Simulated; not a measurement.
# Thickness series of a CuAu/LiH/CuAu junction, part 3 of 6

How fast does the current through CuAu/LiH/CuAu fall with each added layer? Both electrodes are CuAu L1_0(001); the barrier is LiH rock salt(001) (non-polar). In the first transport cell, after relaxation, the nearest pair of electrode and barrier is Cu–H at 2.75 Å, at a slant, at the lower face and Cu–H at 2.75 Å, at a slant, at the upper one. All share a net of side 2.857 Å, which strains the lower electrode by -0.7 % and the barrier by +0.8 %, against typed lattice constants near PBE's. The first steps treat the bulk electrodes alone.

PBE DFT, plane waves, PAW files (the session's first sound run).

So far. Step 3 (Relaxing the interfaces): The largest force component on a free atom ends at 0.011 eV/Å. The work functions of the outer faces are 4.95 and 4.95 eV.

**4. T(E) of the junction**

This step: PBE DFT, plane waves, PAW files; ballistic transmission by layer matching between semi-infinite leads.

System of this step: CuAu/LiH/CuAu. The cell holds 38 atoms: 16 Cu, 14 Au, 4 H and 4 Li. Cell: a = 2.857 Å, b = 2.857 Å, c = 75.876 Å, α = 90.0°, β = 90.0°, γ = 90.0°. Regions: left electrode, 15 atoms (8 Cu and 7 Au); barrier, 8 atoms (4 H and 4 Li); right electrode, 15 atoms (8 Cu and 7 Au). Vacuum lies along c.

The relaxed core is set between ideal electrode layers (this cell holds 4 atomic planes between the electrodes; where that differs from the relaxed slab, whole periods were copied in or cut out without a new relaxation), which the solver continues as semi-infinite leads. A wide energy window on a coarse mesh (12×12) shows where the Fermi level lies against the barrier's bands; the projected density of states shows how far the metals' states reach in.

Input file input.yaml:

```yaml
crystal:
  lattice:
    - [2.857, 0.0, 0.0]
    - [0.0, 2.857, 0.0]
    - [0.0, 0.0, 75.8762330287]
  atoms:
    - { symbol: Cu, position: [0.0, 0.0, 0.0922555024] }
    - { symbol: Au, position: [0.5, 0.5, 0.1163986059] }
    - { symbol: Cu, position: [0.0, 0.0, 0.1405417095] }
    - { symbol: Au, position: [0.5, 0.5, 0.164684813] }
    - { symbol: Cu, position: [0.0, 0.0, 0.1888279165] }
    - { symbol: Au, position: [0.5, 0.5, 0.21297102] }
    - { symbol: Cu, position: [0.0, 0.0, 0.2371141235] }
    - { symbol: Au, position: [0.5, 0.5, 0.261257227] }
    - { symbol: Cu, position: [0.0, 0.0, 0.2854003306] }
    - { symbol: Au, position: [0.5, 0.5, 0.3095434341] }
    - { symbol: Cu, position: [0.0, 0.0, 0.3336865376] }
    - { symbol: Au, position: [0.5, 0.5, 0.3578296411] }
    - { symbol: Cu, position: [0.0, 0.0, 0.3819727446] }
    - { symbol: Au, position: [0.5, 0.5, 0.4061158481] }
    - { symbol: Cu, position: [0.0, 0.0, 0.4293878584] }
    - { symbol: H, position: [0.5, 0.0, 0.4603816011] }
    - { symbol: Li, position: [0.0, 0.5, 0.4607704083] }
    - { symbol: H, position: [0.0, 0.5, 0.4868819544] }
    - { symbol: Li, position: [0.5, 0.0, 0.4869091845] }
    - { symbol: H, position: [0.5, 0.0, 0.5131180425] }
    - { symbol: Li, position: [0.0, 0.5, 0.5130908105] }
    - { symbol: H, position: [0.0, 0.5, 0.5396183957] }
    - { symbol: Li, position: [0.5, 0.0, 0.5392295946] }
    - { symbol: Cu, position: [0.5, 0.5, 0.5706121529] }
    - { symbol: Au, position: [0.0, 0.0, 0.5938841519] }
    - { symbol: Cu, position: [0.5, 0.5, 0.6180272554] }
    - { symbol: Au, position: [0.0, 0.0, 0.6421703589] }
    - { symbol: Cu, position: [0.5, 0.5, 0.6663134624] }
    - { symbol: Au, position: [0.0, 0.0, 0.6904565659] }
    - { symbol: Cu, position: [0.5, 0.5, 0.7145996694] }
    - { symbol: Au, position: [0.0, 0.0, 0.738742773] }
    - { symbol: Cu, position: [0.5, 0.5, 0.7628858765] }
    - { symbol: Au, position: [0.0, 0.0, 0.78702898] }
    - { symbol: Cu, position: [0.5, 0.5, 0.8111720835] }
    - { symbol: Au, position: [0.0, 0.0, 0.835315187] }
    - { symbol: Cu, position: [0.5, 0.5, 0.8594582905] }
    - { symbol: Au, position: [0.0, 0.0, 0.8836013941] }
    - { symbol: Cu, position: [0.5, 0.5, 0.9077444976] }
kpoints:
  mp_grid: { grid: [10, 10, 1] }
scf:
  occupations: { method: fermi_dirac, width: 0.1 }
  max_iter: 150
hamiltonian:
  xc: pbe
output:
  transmission:
    kmesh: [12, 12]
    e_range: [-4, 2]
    de: 0.1
    leads: [[6, 8], [30, 32]]
  dos: { projected: true, e_range: [-6, 5], de: 0.05 }
  write_potential: true
  write_density: true
  volumetric_format: npy
  elf: true
```

The run is started by

```sh
$ dft run input.yaml --threads 4 --pin off --max-ram 10240MiB --backend cpu --events-out ev --progress --plain --runs-dir out
```

Numbers of over 12 decimals in the logs are rounded to 6 here.

The program printed:

```text
[...]
Crystal: 38 atoms, lattice volume = 619.336 Å³
Basis set: ecut = 420 eV, 12145 PW (Γ)
Bands: 352, of which v1, the nominal top of the filled ones, is band 293 counted from 1 (292 counted from 0)
Symmetry: 8 space group operations
[...]
k-points: 36 of 100
[...]
SCF iter   1: F=—  HF=-290977.111909 eV  |F-HF|=—  |Δ(HF+E_count)|=         —  Δρ=2.82e-3  dr2=4.75e-1  ethr=1.77e-3  ⟨swp⟩=5.3  Hψ=44950  notcnv=0  defer=1108
[...]
SCF iter  10: F=-290977.098402 eV  HF=-290977.098402 eV  |F-HF|=2.68e-9  |Δ(HF+E_count)|=   1.28e-9  Δρ=1.64e-6  dr2=1.81e-8  ethr=1.71e-11  ⟨swp⟩=4.0  Hψ=26994  notcnv=0
SCF 1 converged in 10 iterations: F = -290977.098402 eV  dr2 = 1.81e-8
[...]
transmission: 340 of 3381 steps passed
transmission: 677 of 3381 steps passed
[...]
transmission: 3381 of 3381 steps passed
WARN: The input density's exchange-correlation potential varies sharply where the density is thin. Do not read a vacuum level from v_tot or v_xc, or from such a field of the output density. On a cell that repeats whose density bears no net charge and no dipole along the vacuum's axis use v_es (v_loc + v_h of the components); under efield.dipole_correction with no amplitude use v_es + v_field, which holds any external [...]
SCF converged after 10 iterations
Free energy (F): -290977.098402 eV
[...]
Internal energy: -290976.747101 eV  (E = F + TS)
E sigma→0 (E₀):  -290976.922751 eV
Entropy (-TS):   -0.351301 eV (-9.245 meV/atom)
Fermi energy:    12.469410 eV
[...]
--- Band table (eV; the first three rows and the last of 36) ---
  k-point 0: bands = [... 289 lower, 11.0030, 11.0052, 11.0052, 11.0228, 11.0228, 11.0586, 11.0586, 11.0588, ... 55 higher]
  k-point 1: bands = [... 289 lower, 10.9662, 10.9803, 10.9803, 11.0022, 11.0022, 11.0317, 11.0664, 11.0664, ... 55 higher]
  k-point 2: bands = [... 289 lower, 10.9670, 10.9805, 10.9805, 11.0645, 11.0645, 11.1219, 11.2060, 11.6845, ... 55 higher]
  k-point 35: bands = [... 289 lower, 14.2945, 14.3150, 14.3150, 14.9315, 14.9315, 14.9963, 14.9963, 15.2948, ... 55 higher]
--- Transmission ---
  basis      : 69 plane waves across, 69 finite elements along
  points     : 49, standing for a mesh of 12 x 12
  energies   : 61 from -4.000000 to 2.000000 eV about the Fermi level, 0.100000 eV apart; the leads are filled to 0.000000 eV, and channels, transmission and decay are at 0.000000 eV
  crystal 0  : Au1Cu1, at the sites [6, 8], period 3.6638 Å, over 25.65 Å; its Hamiltonian steps by up to 6.0 meV
    offset         : up to 0.0000 Å between an atom of the period and one for which it stands
    channels       : 8.680556e-1 a spin
    conductance    : none, the energies end too early or step too widely for 300 K: set another output.transmission.e_range or a lower de, or, where they end at an eighth of basis.ecutwfc, a higher one
    slowest decay  : 0.0166 /Å at (0.5000, 0.3333)
[...]
channels       : 8.402778e-1 a spin
[...]
slowest decay  : 0.0187 /Å at (0.5000, 0.3333)
  junction   : crystal 0 to crystal 1, 19.61 to 55.84 Å
    transmission   : 3.530080e-2 a spin
[...]
```

The job ended after 8.7 min (4 threads of Arm Neoverse V1, shared host; peak memory 7.2 GiB; 34 min of CPU time).

This step gave:

| Item | Value |
| --- | --- |
| free energy | -290977.0984 eV |
| Fermi energy | 12.47 eV |
| level to which the leads are filled | 0 eV from the Fermi level |
| transmission at the Fermi level (a spin, zone mean) | 0.03530 |
| channels of the lower lead | 0.8681 |
| channels of the upper lead | 0.8403 |
| potential step in the lower lead | 6 meV |
| potential step in the upper lead | 6 meV |

One spin. Transmission, zone mean against energy, zero at the Fermi level:

| energy (eV) | transmission, zone mean |
| --- | --- |
| -4.00 | 0.188 |
| -3.80 | 0.0840 |
| -3.60 | 0.0636 |
| -3.40 | 0.0511 |
| -3.20 | 0.120 |
| -3.00 | 0.339 |
| -2.80 | 0.176 |
| -2.60 | 0.0786 |
| -2.30 | 0.0495 |
| -2.20 | 0.0793 |
| -2.10 | 0.0689 |
| -1.90 | 0.149 |
| -1.70 | 0.191 |
| -1.50 | 0.130 |
| -1.30 | 0.0997 |
| -1.10 | 0.116 |
| -0.90 | 0.0654 |
| -0.70 | 0.0499 |
| -0.50 | 0.0393 |
| -0.30 | 0.0397 |
| -0.10 | 0.0360 |
| 0.00 | 0.0353 |
| 0.10 | 0.0354 |
| 0.30 | 0.0368 |
| 0.60 | 0.0396 |
| 0.80 | 0.0433 |
| 1.00 | 0.0484 |
| 1.20 | 0.0549 |
| 1.40 | 0.0626 |
| 1.60 | 0.0714 |
| 1.80 | 0.0805 |
| 2.00 | 0.0896 |

One spin. Table of open channels, zone mean by energy, zero at the Fermi level:

| energy (eV) | lower lead | upper lead |
| --- | --- | --- |
| -4.00 | 1.37 | 1.37 |
| -3.80 | 1.41 | 1.41 |
| -3.70 | 1.44 | 1.44 |
| -3.50 | 0.785 | 0.729 |
| -3.40 | 0.653 | 0.653 |
| -3.20 | 0.549 | 0.562 |
| -3.00 | 1.10 | 1.10 |
| -2.90 | 1.17 | 1.17 |
| -2.70 | 1.35 | 1.35 |
| -2.50 | 1.39 | 1.39 |
| -2.40 | 1.11 | 1.17 |
| -2.20 | 1.22 | 1.22 |
| -2.10 | 1.55 | 1.55 |
| -1.90 | 2.33 | 2.33 |
| -1.70 | 2.38 | 2.40 |
| -1.60 | 1.70 | 1.70 |
| -1.40 | 1.08 | 1.08 |
| -1.20 | 0.729 | 0.729 |
| -1.10 | 0.757 | 0.757 |
| -0.90 | 0.785 | 0.785 |
| -0.80 | 0.771 | 0.771 |
| -0.60 | 0.854 | 0.854 |
| -0.40 | 0.771 | 0.771 |
| -0.30 | 0.854 | 0.854 |
| -0.10 | 0.840 | 0.840 |
| 0.00 | 0.868 | 0.840 |
| 0.10 | 0.951 | 0.951 |
| 0.20 | 0.951 | 0.924 |
| 0.40 | 0.896 | 0.896 |
| 0.50 | 0.951 | 0.951 |
| 0.70 | 1.05 | 1.05 |
| 0.90 | 1.08 | 1.08 |
| 1.00 | 1.05 | 1.05 |
| 1.20 | 0.910 | 0.910 |
| 1.40 | 0.910 | 0.910 |
| 1.50 | 0.965 | 0.965 |
| 1.70 | 0.993 | 0.993 |
| 1.80 | 1.05 | 1.05 |
| 2.00 | 0.965 | 0.965 |

Transmission over k1 and k2. At 0.0000 eV from the Fermi level; zeros and values more than six decades under the largest are shown at that floor.

log10 of the mean of each cell; the least values stand at a floor. Values, 12 rows by 12 columns:
```
-6.6 -4.3 -4.9 -5.9 -5.4 -4.7 -4.8 -4.7 -5.4 -5.9 -4.9 -4.3
-6.6 -5.3 -3.3 -3.6 -6.6 -2.6 -2.7 -2.6 -6.6 -3.6 -3.3 -5.3
-6.6 -5.2 -3.7 -6.6 -1.4 -1.4 -1.4 -1.4 -1.4 -6.6 -3.7 -5.2
-5.4 -5.0 -6.6 -1.4 -1.0 -0.9 -0.8 -0.9 -1.0 -1.4 -6.6 -5.0
-6.6 -4.2 -2.7 -1.4 -0.9 -0.7 -0.6 -0.7 -0.9 -1.4 -2.7 -4.2
-6.6 -4.3 -2.7 -1.4 -0.8 -0.6 -0.6 -0.6 -0.8 -1.4 -2.7 -4.3
-6.6 -4.2 -2.7 -1.4 -0.9 -0.7 -0.6 -0.7 -0.9 -1.4 -2.7 -4.2
-5.4 -5.0 -6.6 -1.4 -1.0 -0.9 -0.8 -0.9 -1.0 -1.4 -6.6 -5.0
-6.6 -5.2 -3.7 -6.6 -1.4 -1.4 -1.4 -1.4 -1.4 -6.6 -3.7 -5.2
-6.6 -5.3 -3.3 -3.6 -6.6 -2.6 -2.7 -2.6 -6.6 -3.6 -3.3 -5.3
-6.6 -4.3 -4.9 -5.9 -5.4 -4.7 -4.8 -4.7 -5.4 -5.9 -4.9 -4.3
-6.6 -6.6 -6.6 -6.6 -5.4 -6.6 -6.6 -6.6 -5.4 -6.6 -6.6 -6.6
```
Columns: k1 (b1) from -0.5 to 0.417; rows upwards: k2 (b2) from -0.5 to 0.417.

Open channels of the lower lead over k1 and k2. At 0.0000 eV from the Fermi level.

Values, 12 rows by 12 columns:
```
0.00 1.00 1.00 1.00 1.00 1.00 1.00 1.00 1.00 1.00 1.00 1.00
0.00 1.00 1.00 1.00 0.00 1.00 1.00 1.00 0.00 1.00 1.00 1.00
2.00 1.00 1.00 0.00 1.00 1.00 1.00 1.00 1.00 0.00 1.00 1.00
2.00 1.00 0.00 1.00 1.00 1.00 1.00 1.00 1.00 1.00 0.00 1.00
0.00 1.00 1.00 1.00 1.00 1.00 1.00 1.00 1.00 1.00 1.00 1.00
0.00 1.00 1.00 1.00 1.00 1.00 1.00 1.00 1.00 1.00 1.00 1.00
0.00 1.00 1.00 1.00 1.00 1.00 1.00 1.00 1.00 1.00 1.00 1.00
2.00 1.00 0.00 1.00 1.00 1.00 1.00 1.00 1.00 1.00 0.00 1.00
2.00 1.00 1.00 0.00 1.00 1.00 1.00 1.00 1.00 0.00 1.00 1.00
0.00 1.00 1.00 1.00 0.00 1.00 1.00 1.00 0.00 1.00 1.00 1.00
0.00 1.00 1.00 1.00 1.00 1.00 1.00 1.00 1.00 1.00 1.00 1.00
0.00 0.00 0.00 2.00 2.00 0.00 0.00 0.00 2.00 2.00 0.00 0.00
```
Columns: k1 (b1) from -0.5 to 0.417; rows upwards: k2 (b2) from -0.5 to 0.417.

Projected DOS an atom over height of the atomic layer and energy from the Fermi level. Layers: Cu Au Cu Au Cu Au Cu Au Cu Au Cu Au Cu Au Cu LiH LiH LiH LiH Cu Au Cu Au Cu Au Cu Au Cu Au Cu Au Cu Au Cu; projections on atoms miss part of the total, and the computed bands can run out at the top of the range; a column is the mean of 3 neighbouring layers, the last of those left over.

Ten even steps from '_' (0.0 states/eV) to '@' (9.0 states/eV), each cell a mean:
```
________________________
________________________
________________________
________________________
________________________
________________________
________________________
________________________
________________________
________________________
________________________
________________________
..____________________--
++--==--++__--==--==--@@
==::==::==__::==::==::++
....::..::__..::..::....
__......______........__
..::..::..__....::..::__
..::..::..__....::..::__
..........__..__......__
..::..::..__....::..::__
..........__..........__
```
Columns: height of the atomic layer (Å) from 8.83 to 68.9 (not evenly spaced); rows upwards: energy from the Fermi level (eV) from -6 to 5.

Valence density in the ca plane at fractional y = 0.000, with atoms of Cu and H and Li and Au within 0.2 Å of it. It is the smooth field of the valence electrons, not physical close to the nuclei.

Values in e/Å³, 5 rows by 16 columns, each cell a mean:
```
 0  2 13  0  0 11  5  0  0  0  0  0  0  0  0  0
 0  0  0  0  0  0  0  0  0  0  1  0  0  0  1  0
 0  0  0  0  0  0  0  0  1  1  3  0  1  2  3  0
 0  0  1  0  0  1  1  0  0  0  0  0  0  0  0  0
 0  3 24  0  0 20  8  0  0  0  0  0  0  0  0  0
```
Columns run along c (16.0 Å, from fractional 0.36 to 0.57 of the cell), rows up along a (2.9 Å). Atoms in or near the plane, at fractional coordinates: Cu at (0.38, 0.00), Cu at (0.43, 0.00), H at (0.46, 0.50), Li at (0.49, 0.50), H at (0.51, 0.50), Li at (0.54, 0.50).

Electrostatic potential energy in the ca plane at fractional y = 0.000, with atoms of Cu and H and Li and Au within 0.2 Å of it. With pseudopotentials it is smooth inside the atoms' cores, unlike the true potential.

Ten even steps from '0' (-39 eV) to '9' (16 eV), each cell a mean:
```
99984001699998300279999999999999999999999999
99997435899999633689999999988999999999889999
99999888999999988999997899755799879997558999
99999999999999999999961699633699517985237999
99999999999999999999974799644699748996347999
99998657999999866799999999877899999998778999
99996102799998410389999999999999999999999999
99983000599998200169999999999999999999999999
```
Columns run along c (16.0 Å, from fractional 0.36 to 0.57 of the cell; values clipped at the 3rd and 97th percentile), rows up along a (2.9 Å). Atoms in or near the plane, at fractional coordinates: Cu at (0.38, 0.00), Cu at (0.43, 0.00), H at (0.46, 0.50), Li at (0.49, 0.50), H at (0.51, 0.50), Li at (0.54, 0.50).

ELF in the ca plane at fractional y = 0.000, with atoms of Cu and H and Li and Au within 0.2 Å of it. It is the smooth field of the valence electrons, not physical close to the nuclei.

Ten even steps from '0' (0.26 × 1e-1) to '9' (9.99 × 1e-1), each cell a mean:
```
11111463111111256211123210000001232100000001
11111121111111122111378851000015898400000011
21211111121111111111699981055028999711640012
22221111222222211112899991399329999814992022
22221111122222111112799991288229999813871022
11111111111111111101489971011017999610110012
11111342111111134211146530000003565200000011
11112684111111278311111100000000111000100001
```
Columns run along c (16.0 Å, from fractional 0.36 to 0.57 of the cell), rows up along a (2.9 Å). Atoms in or near the plane, at fractional coordinates: Cu at (0.38, 0.00), Cu at (0.43, 0.00), H at (0.46, 0.50), Li at (0.49, 0.50), H at (0.51, 0.50), Li at (0.54, 0.50).

At the Fermi level the transmission is 0.035, as a zone mean for one spin on this coarse mesh. At the Fermi level the layers of this cell's barrier hold from 0.0091 to 0.037 states an eV and atom. In the worse lead the potential repeats within 6 meV, which the program lets pass.

(Part 3 of 6 ends here.)

[Logs are printed without paths, hosts, clocks, repeated set-up lines and the standing remarks that a program may print on its own settings, such as how far it seeks lower states.]

[Hosts, paths, dates, database ids (printed as entryN), source tags and the programs' standing remarks are cut or masked in the printed files.]
